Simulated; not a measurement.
# Simulated STM of Ni monolayer on Ti(0001), started ferromagnetic, part 2 of 2

What would an STM show on Ni monolayer on Ti(0001), started ferromagnetic at several biases?

Plane-wave DFT, PBE, built-in PAW (the session's first sound run).

So far. Step 2 (Relaxation): The work function of the upper face is 4.19 eV.

### Step 3. Images and spectra (continued)

Band density in the ca plane at fractional y = 0.000, with atoms of Ti and Ni within 0.2 Å of it.

Ten steps, logarithmic in the rise over the least value, from '0' (0.0 Å⁻³) to '9' (1.3 Å⁻³), each cell a mean:
```
76432221112356543333201588531000000000000000
54322222111234322223210244210000000000000000
32111122111222211122211122100000000000000000
22111122211112211112321000000000000000000000
22111122211122211122321011000000000000000000
43211222111223222223210133110000000000000000
65422222112245532233211366321000000000000000
77532221112356653333202799731000000000000000
76432221112356543333201588531000000000000000
54322222111234322223210244210000000000000000
32111122111222211122211122100000000000000000
22111122211112211112321000000000000000000000
22111122211122211122321011000000000000000000
43211222111223222223210133110000000000000000
65422222112245532233211366321000000000000000
77532221112356653333202799731000000000000000
```
Columns run along c (16.0 Å, from fractional 0.32 to 0.94 of the cell), rows up along a (5.9 Å). Atoms in or near the plane, at fractional coordinates: Ti at (0.33, 0.00), Ti at (0.33, 0.50), Ti at (0.51, 0.00), Ti at (0.51, 0.50), Ni at (0.66, 0.00), Ni at (0.66, 0.50).

By hand: a state at energy E under a flat barrier decays with κ = 0.512 √(barrier in eV) Å⁻¹. For the window at +0.1 V the mean barrier is 4.20 − (+0.05) = 4.15 eV, so κ = 1.04 Å⁻¹ for states at the zone centre; the fit gives 1.10 Å⁻¹. It is larger, as for states with momentum along the surface, which decay faster.

Over the biases and setpoints the corrugation runs from 0.0014 to 0.098 Å.

### Step 4. Another functional: hamiltonian.xc = "rpbe"

This step: plane-wave DFT, RPBE, built-in PAW; Tersoff-Hamann images, but for the change named below.

The geometry is kept and the functional is RPBE; other changes against the main runs: but for the change named below files.

Contents of input.yaml:

```yaml
crystal:
  lattice:
    - [5.9, 0.0, 0.0]
    - [1.475, 2.5547749412, 0.0]
    - [0.0, 0.0, 26.0529895]
  atoms:
    - { symbol: Ti, position: [0.0, 0.0, 0.326258144] }
    - { symbol: Ti, position: [0.5, 0.0, 0.326258144] }
    - { symbol: Ti, position: [0.33333333, 0.66666667, 0.4161633735] }
    - { symbol: Ti, position: [0.83333333, 0.66666667, 0.4161633735] }
    - { symbol: Ti, position: [-3.05175e-05, -3.20271e-05, 0.5071830128] }
    - { symbol: Ti, position: [0.4999694825, -3.20271e-05, 0.5071830128] }
    - { symbol: Ti, position: [0.3332319, 0.6667707497, 0.5953927547] }
    - { symbol: Ti, position: [0.8332319, 0.6667707497, 0.5953927547] }
    - { symbol: Ni, position: [-0.0001056533, 6.87008e-05, 0.6640145562], spin: 3.0 }
    - { symbol: Ni, position: [0.4998943467, 6.87008e-05, 0.6640145562], spin: 3.0 }
magnetization:
  spin_polarized: true
kpoints:
  mp_grid: { grid: [12, 24, 1] }
hamiltonian:
  xc: rpbe
scf:
  occupations: { method: fermi_dirac, width: 0.05 }
  convergence: { dr2_threshold: 1.0e-09 }
  n_extra_bands: 22
efield:
  axis: 3
  dipole_correction: true
  ramp_position: 0.97
  ramp_width: 0.06
output:
  band_densities: [{ e_range: [-0.5, 0] }, { e_range: [0, 0.5] }]
  write_potential: true
  write_density: true
  volumetric_format: npy
```

The run is started by

```sh
> dft run input.yaml --threads 8 --pin off --max-ram 12288MiB --backend cpu --events-out ev --progress --plain --runs-dir out
```

Run time: 16 min. Hardware: 8 threads of Arm Neoverse V2, shared host; peak memory 9.2 GiB; 2.1 h of CPU time.

This step gave:

- energy at zero smearing: -31718.9952 eV
- total moment: 2.058 μB
- work function, upper face: 4.021 eV
- dipole along the normal: 7.70e-4 e·Å
- decay constant at -0.5 V: 1.174 Å⁻¹
- decay constant at +0.5 V: 1.003 Å⁻¹

Tip height over the top atom over a1 and a2. Constant current at the density 1.208e-04 e/Å^3, sample bias -0.5 V.

Values in Å, 12 rows by 16 columns, each cell a mean:
```
3.056 3.048 3.025 2.996 2.977 2.987 3.013 3.041 3.056 3.048 3.025 2.996 2.977 2.987 3.013 3.041
3.045 3.044 3.026 3.000 2.977 2.979 2.999 3.025 3.045 3.044 3.026 3.000 2.977 2.979 2.999 3.025
3.028 3.032 3.021 3.000 2.977 2.972 2.985 3.007 3.028 3.032 3.021 3.000 2.977 2.972 2.985 3.007
3.005 3.012 3.008 2.995 2.977 2.969 2.973 2.987 3.005 3.012 3.008 2.995 2.977 2.969 2.973 2.987
2.987 2.992 2.992 2.986 2.976 2.971 2.971 2.977 2.987 2.992 2.992 2.986 2.976 2.971 2.971 2.977
2.977 2.977 2.977 2.976 2.976 2.976 2.977 2.976 2.977 2.977 2.977 2.976 2.976 2.976 2.977 2.976
2.979 2.970 2.965 2.967 2.976 2.985 2.990 2.989 2.979 2.970 2.965 2.967 2.976 2.985 2.990 2.989
2.993 2.976 2.964 2.963 2.977 2.993 3.005 3.006 2.993 2.976 2.964 2.963 2.977 2.993 3.005 3.006
3.012 2.990 2.970 2.963 2.977 3.000 3.018 3.025 3.012 2.990 2.970 2.963 2.977 3.000 3.018 3.025
3.035 3.012 2.985 2.969 2.977 3.003 3.029 3.042 3.035 3.012 2.985 2.969 2.977 3.003 3.029 3.042
3.050 3.030 3.001 2.977 2.978 3.001 3.030 3.050 3.050 3.030 3.001 2.977 2.978 3.001 3.030 3.050
3.058 3.043 3.015 2.987 2.978 2.996 3.026 3.050 3.058 3.043 3.015 2.987 2.978 2.996 3.026 3.050
```
Columns: a1 from 0 to 0.95; rows upwards: a2 from 0 to 0.95.

Tip height over the top atom over a1 and a2. Constant current at the density 1.165e-04 e/Å^3, sample bias -0.5 V, tip polarisation 0.4 along the up spin.

Ten even steps from '0' (2.96 Å) to '9' (3.06 Å):
```
99752124689975212468
99853113589985311358
88753112478875311247
78753111357875311135
66653101246665310124
45543100134554310013
34432100123443210012
23332110112333211011
12221111111222111111
11111111111111111111
11000122221100012222
21000123332100012333
32000124443200012444
43100134554310013455
64200135666420013566
75310135787531013578
86420135788642013578
97531135899753113589
98631125799863112579
99742124799974212479
```
Columns: a1 from 0 to 0.95; rows upwards: a2 from 0 to 0.95.

Tip height over the top atom over a1 and a2. Constant current at the density 1.517e-04 e/Å^3, sample bias +0.5 V.

Values in Å, 12 rows by 16 columns, each cell a mean:
```
3.033 3.028 3.015 2.999 2.988 2.993 3.008 3.024 3.033 3.028 3.015 2.999 2.988 2.993 3.008 3.024
3.026 3.026 3.016 3.001 2.989 2.989 3.000 3.015 3.026 3.026 3.016 3.001 2.989 2.989 3.000 3.015
3.016 3.018 3.013 3.001 2.989 2.987 2.993 3.005 3.016 3.018 3.013 3.001 2.989 2.987 2.993 3.005
3.003 3.006 3.004 2.998 2.989 2.985 2.987 2.994 3.003 3.006 3.004 2.998 2.989 2.985 2.987 2.994
2.993 2.995 2.995 2.992 2.988 2.986 2.986 2.988 2.993 2.995 2.995 2.992 2.988 2.986 2.986 2.988
2.987 2.986 2.986 2.986 2.987 2.988 2.989 2.988 2.987 2.986 2.986 2.986 2.987 2.988 2.989 2.988
2.988 2.982 2.979 2.980 2.986 2.992 2.995 2.994 2.988 2.982 2.979 2.980 2.986 2.992 2.995 2.994
2.996 2.985 2.978 2.977 2.986 2.996 3.003 3.004 2.996 2.985 2.978 2.977 2.986 2.996 3.003 3.004
3.007 2.994 2.982 2.977 2.986 2.999 3.011 3.015 3.007 2.994 2.982 2.977 2.986 2.999 3.011 3.015
3.020 3.006 2.991 2.981 2.986 3.001 3.016 3.025 3.020 3.006 2.991 2.981 2.986 3.001 3.016 3.025
3.029 3.017 3.000 2.987 2.987 3.000 3.017 3.029 3.029 3.017 3.000 2.987 2.987 3.000 3.017 3.029
3.034 3.025 3.009 2.993 2.987 2.998 3.015 3.029 3.034 3.025 3.009 2.993 2.987 2.998 3.015 3.029
```
Columns: a1 from 0 to 0.95; rows upwards: a2 from 0 to 0.95.

Tip height over the top atom over a1 and a2. Constant current at the density 1.505e-04 e/Å^3, sample bias +0.5 V, tip polarisation 0.4 along the up spin.

Values in Å, 12 rows by 16 columns, each cell a mean:
```
3.033 3.028 3.015 2.999 2.989 2.994 3.008 3.024 3.033 3.028 3.015 2.999 2.989 2.994 3.008 3.024
3.026 3.026 3.016 3.002 2.989 2.990 3.001 3.015 3.026 3.026 3.016 3.002 2.989 2.990 3.001 3.015
3.016 3.018 3.013 3.001 2.989 2.987 2.993 3.005 3.016 3.018 3.013 3.001 2.989 2.987 2.993 3.005
3.003 3.006 3.004 2.998 2.989 2.986 2.988 2.994 3.003 3.006 3.004 2.998 2.989 2.986 2.988 2.994
2.993 2.995 2.994 2.992 2.989 2.987 2.986 2.989 2.993 2.995 2.994 2.992 2.989 2.987 2.986 2.989
2.987 2.985 2.985 2.985 2.988 2.989 2.989 2.989 2.987 2.985 2.985 2.985 2.988 2.989 2.989 2.989
2.988 2.982 2.978 2.980 2.986 2.993 2.996 2.995 2.988 2.982 2.978 2.980 2.986 2.993 2.996 2.995
2.996 2.985 2.977 2.977 2.986 2.996 3.004 3.005 2.996 2.985 2.977 2.977 2.986 2.996 3.004 3.005
3.007 2.993 2.981 2.977 2.985 2.999 3.011 3.015 3.007 2.993 2.981 2.977 2.985 2.999 3.011 3.015
3.020 3.006 2.990 2.980 2.986 3.001 3.016 3.025 3.020 3.006 2.990 2.980 2.986 3.001 3.016 3.025
3.029 3.017 3.000 2.986 2.986 3.000 3.017 3.029 3.029 3.017 3.000 2.986 2.986 3.000 3.017 3.029
3.034 3.025 3.009 2.993 2.987 2.998 3.015 3.029 3.034 3.025 3.009 2.993 2.987 2.998 3.015 3.029
```
Columns: a1 from 0 to 0.95; rows upwards: a2 from 0 to 0.95.

Site moment by atom:

| atom | site moment (μB) |
| --- | --- |
| Ti1 | 0.743 |
| Ti2 | 0.743 |
| Ti3 | -0.110 |
| Ti4 | -0.110 |
| Ti5 | 0.037 |
| Ti6 | 0.037 |
| Ti7 | -0.025 |
| Ti8 | -0.025 |
| Ni9 | -0.020 |
| Ni10 | -0.020 |

The work function comes to 4.02 eV, -0.18 eV from the first level.

### Step 5. Another functional: hamiltonian.xc = "r2scan"

This step: plane-wave DFT, r2SCAN, built-in PAW; Tersoff-Hamann images, but for the change named below.

The geometry is kept and the functional is r2SCAN; other changes against the main runs: but for the change named below files and cutoff 420 → 500.

input.yaml: that of step 4 with these lines changed.

```diff
@@ -21,3 +21,3 @@
 hamiltonian:
-  xc: rpbe
+  xc: r2scan
 scf:
```

The job ended after 27 min (8 threads; peak memory 8.7 GiB; 3.5 h of CPU time).

This step gave:

```
energy at zero smearing   : -31721.9637 eV
total moment              : 1.208 μB
work function, upper face : 4.050 eV
dipole along the normal   : 0.001397 e·Å
decay constant at -0.5 V  : 1.213 Å⁻¹
decay constant at +0.5 V  : 1.040 Å⁻¹
```

Tip height over the top atom over a1 and a2. Constant current at the density 7.539e-05 e/Å^3, sample bias -0.5 V.

Values in Å, 12 rows by 16 columns, each cell a mean:
```
3.017 3.015 3.006 2.998 2.995 2.998 3.006 3.015 3.017 3.013 3.005 2.997 2.994 2.999 3.008 3.015
3.014 3.013 3.007 3.000 2.995 2.996 3.002 3.010 3.014 3.012 3.006 2.999 2.995 2.997 3.004 3.011
3.008 3.009 3.005 3.000 2.995 2.995 2.998 3.004 3.009 3.009 3.005 2.999 2.995 2.995 3.000 3.005
3.002 3.003 3.002 2.998 2.995 2.993 2.995 2.999 3.002 3.003 3.001 2.997 2.995 2.994 2.995 2.999
2.996 2.997 2.997 2.996 2.995 2.994 2.994 2.995 2.997 2.997 2.997 2.996 2.995 2.994 2.994 2.995
2.993 2.993 2.992 2.993 2.994 2.995 2.995 2.994 2.994 2.993 2.993 2.993 2.994 2.995 2.995 2.994
2.994 2.991 2.990 2.991 2.994 2.997 2.998 2.996 2.993 2.990 2.990 2.991 2.994 2.997 2.998 2.997
2.997 2.992 2.988 2.989 2.993 2.999 3.002 3.001 2.997 2.991 2.988 2.989 2.994 2.999 3.002 3.001
3.003 2.996 2.990 2.989 2.993 3.000 3.006 3.007 3.002 2.995 2.990 2.989 2.994 3.002 3.007 3.007
3.009 3.002 2.994 2.990 2.993 3.002 3.009 3.012 3.009 3.000 2.993 2.990 2.994 3.003 3.011 3.013
3.015 3.008 2.998 2.992 2.993 3.001 3.010 3.016 3.015 3.006 2.997 2.992 2.995 3.003 3.012 3.016
3.018 3.013 3.003 2.995 2.994 3.000 3.009 3.017 3.018 3.010 3.002 2.995 2.994 3.001 3.011 3.017
```
Columns: a1 from 0 to 0.978; rows upwards: a2 from 0 to 0.958.

Tip height over the top atom over a1 and a2. Constant current at the density 6.061e-05 e/Å^3, sample bias -0.5 V, tip polarisation 0.4 along the up spin.

Ten even steps from '_' (2.985 Å) to '@' (3.028 Å):
```
@@@@##++--....::--**%%@@@@%%**--......--++##@@
@@@@%%**--..__..--++##@@@@%%**==::....::==##%%
%%%%##**--..__..::==**%%@@%%**==::..__::==**%%
##%%##**--::____..--++##%%##**==::____..--++##
**##**++--::____..::==**####**==::______::==**
++****++--::______::--++****++==::______..--==
==++++==--::______..::==++++++--::________::--
--======--..________..--======--::________..::
::------::..________..::------::::..______..::
..::::::::..__________..::::::::....________..
..............________..............________..
..............................................
....________..............________............
....________..::::::::....________....::::::::
::..________..::------::..________..::------::
--::..______..::--====--::..______..::--====--
==--..______..--==++++==--::______..::==++++==
++==::______..--++****++==::..____..--==******
**++--..____..--++**##**++--::____..--==**####
##**==::____..--++##%%##**==::..__..--++**%%%%
%%##++--..__..--++##%%%%##++--..__..::++##%%%%
@@%%**--......--++##@@@@%%**==::....::==**%%@@
@@%%**==::....::++##@@@@@@##++::....::==**%%@@
@@@@##++::....::==**%%@@@@%%++--....::--**%%@@
```
Columns: a1 from 0 to 0.978; rows upwards: a2 from 0 to 0.958.

Tip height over the top atom over a1 and a2. Constant current at the density 1.660e-04 e/Å^3, sample bias +0.5 V.

Ten even steps from '0' (2.971 Å) to '9' (3.040 Å):
```
99864223468998642224689
99864222468998753223579
89864322357898753223568
88765322346788753222467
77764322245677653222356
66654322234566653222345
55554322223455543222234
44443322223344443222223
33333222222333333222223
22222222222222222222222
22222222222222222222222
21111122222211111222222
21101122332211001123332
21000123333211000123333
32000023444321000124443
42100023455431000134554
53100013566542000134565
64210013567653100135676
75310013577764200135677
86421113578875310135788
87531123578976321135789
98642123579987421135789
98753123579997532134789
99753223579998642224689
```
Columns: a1 from 0 to 0.978; rows upwards: a2 from 0 to 0.958.

Tip height over the top atom over a1 and a2. Constant current at the density 1.993e-04 e/Å^3, sample bias +0.5 V, tip polarisation 0.4 along the up spin.

Ten even steps from '0' (2.968 Å) to '9' (3.043 Å):
```
99864223468998643224689
99864322468998753223579
89864322357898753223578
88765322346788753223467
77765322245677653222356
66654322234566653222345
55554322224455543222234
44444322223444443222233
33333222222333333222223
22222222222222222222222
22222222222222222222222
21111122222211111222222
21000122333211001223332
21000123343210000123433
32000023444321000124443
42100023455431000134554
53100023566542000134565
64210023567653100135676
75310023577764200135777
86421023578875310135788
87531123579976421135789
98642123579987421135799
99753223579997532235799
99753223579998642224689
```
Columns: a1 from 0 to 0.978; rows upwards: a2 from 0 to 0.958.

Site moment by atom:

| atom | site moment (μB) |
| --- | --- |
| Ti1 | 1.10 |
| Ti2 | 1.10 |
| Ti3 | -0.40 |
| Ti4 | -0.40 |
| Ti5 | 0.22 |
| Ti6 | 0.22 |
| Ti7 | -0.26 |
| Ti8 | -0.26 |
| Ni9 | -0.47 |
| Ni10 | -0.47 |

The work function comes to 4.05 eV, -0.15 eV from the first level.

### Step 6. A changed input

This step: plane-wave DFT, PBE, built-in PAW; Tersoff-Hamann images.

A run with a changed input: it repeats the earlier run that gave the images with kpoints.mp_grid.grid from [12, 24, 1] to [3, 6, 1]; its output block differs too.

input.yaml: that of step 5 with these lines changed.

```diff
@@ -19,5 +19,5 @@
 kpoints:
-  mp_grid: { grid: [12, 24, 1] }
+  mp_grid: { grid: [3, 6, 1] }
 hamiltonian:
-  xc: r2scan
+  xc: pbe
 scf:
```

Wall time 99 s (8 threads); peak memory 2.3 GiB.

| quantity | this run | earlier run | difference |
| --- | --- | --- | --- |
| work function, upper face (eV) | 4.188 | 4.202 | -0.013 |
| work function, lower face (eV) | 4.254 | 4.223 | 0.031 |
| dipole along the normal (e·Å) | 0.005471 | 0.001808 | 0.0037 |
| total moment (μB) | 1.730 | -1.874 | 3.6 |
| decay constant at -0.5 V (Å⁻¹) | 1.227 | 1.199 | 0.028 |
| corrugation at -0.5 V, setpoint from 3 Å (Å) | 0.09453 | 0.09835 | -0.0038 |
| corrugation at -0.5 V, setpoint from 3 Å, polarised tip (Å) | 0.09729 | 0.09776 | -4.7e-4 |
| decay constant at +0.5 V (Å⁻¹) | 1.023 | 1.038 | -0.014 |
| corrugation at +0.5 V, setpoint from 3 Å (Å) | 0.05365 | 0.05462 | -9.7e-4 |

What moves beyond 0.01 in its unit (for the dipole 0.5 % and 5e-5 e·Å, for corrugations under 0.1 Å a tenth of their size): total moment (+3.6 μB), dipole along the normal (+0.00366 e·Å), work function, lower face (+0.0306 eV), decay constant at -0.5 V (+0.028 Å⁻¹) and decay constant at +0.5 V (-0.0145 Å⁻¹), among others.

The change shows in the results, which are not taken further.

### Step 7. A changed input

An input spoilt on purpose, to show how the run answers: it repeats the earlier run that gave the images with efield.axis from 3 to 0, and scf.max_iter set to 80; its output block differs too.

input.yaml: that of step 6 with these lines changed.

```diff
@@ -19,3 +19,3 @@
 kpoints:
-  mp_grid: { grid: [3, 6, 1] }
+  mp_grid: { grid: [12, 24, 1] }
 hamiltonian:
@@ -26,4 +26,5 @@
   n_extra_bands: 22
+  max_iter: 80
 efield:
-  axis: 3
+  axis: 0
   dipole_correction: true
```

The job ended after 0.02 s (8 threads; peak memory 0.03 GiB).

The input was rejected at the start.

The program's message: “Error: invalid value for `efield.axis`: must be in [1, 3]; got 0”

The fault put into the input: an axis of 0, outside the range 1 to 3.

### Step 8. Summary of results

```
work function                                                       : 4.20 eV
filled states, sample bias -0.1 V, setpoint the mean density at 3 Å : corrugation 0.071 Å, highest over Ni
filled states, sample bias -0.1 V, setpoint the mean density at 5 Å : corrugation 0.0044 Å, too flat to name a site
filled states, sample bias -0.5 V, setpoint the mean density at 3 Å : corrugation 0.098 Å, highest over Ni
filled states, sample bias -0.5 V, setpoint the mean density at 5 Å : corrugation 0.0079 Å, too flat to name a site
filled states, sample bias -1 V, setpoint the mean density at 3 Å   : corrugation 0.091 Å, highest over Ni
filled states, sample bias -1 V, setpoint the mean density at 5 Å   : corrugation 0.0052 Å, too flat to name a site
empty states, sample bias +0.1 V, setpoint the mean density at 3 Å  : corrugation 0.038 Å, highest over Ni
empty states, sample bias +0.1 V, setpoint the mean density at 5 Å  : corrugation 0.0072 Å, too flat to name a site
empty states, sample bias +0.5 V, setpoint the mean density at 3 Å  : corrugation 0.055 Å, highest over Ni
empty states, sample bias +0.5 V, setpoint the mean density at 5 Å  : corrugation 0.0014 Å, too flat to name a site
empty states, sample bias +1 V, setpoint the mean density at 3 Å    : corrugation 0.047 Å, highest over Ni
empty states, sample bias +1 V, setpoint the mean density at 5 Å    : corrugation 0.0017 Å, too flat to name a site
```

What this shows: The bright spots lie over Ni in the filled states and over Ni in the empty states, with corrugations from 0.0014 to 0.098 Å. Between 3 and 5 Å the density falls as exp(−2κz) with κ from 1.01 to 1.20 Å⁻¹, so the current drops by a factor of 7.5 to 11 per ångström. Windows of 0.1 eV or less hold few states of the mesh, so their images are sensitive to sampling. The Tersoff-Hamann model takes an s-wave tip and leaves out forces between tip and sample. The in-plane cell was held at the value typed in, not relaxed. The magnetic order is the one reached from the typed start; other orders were not compared.

[Logs are printed without paths, hosts, clocks, repeated set-up lines and the standing remarks that a program may print on its own settings, such as how far it seeks lower states.]

[Hosts, paths, dates, database ids (printed as entryN), source tags and the programs' standing remarks are cut or masked in the printed files.]
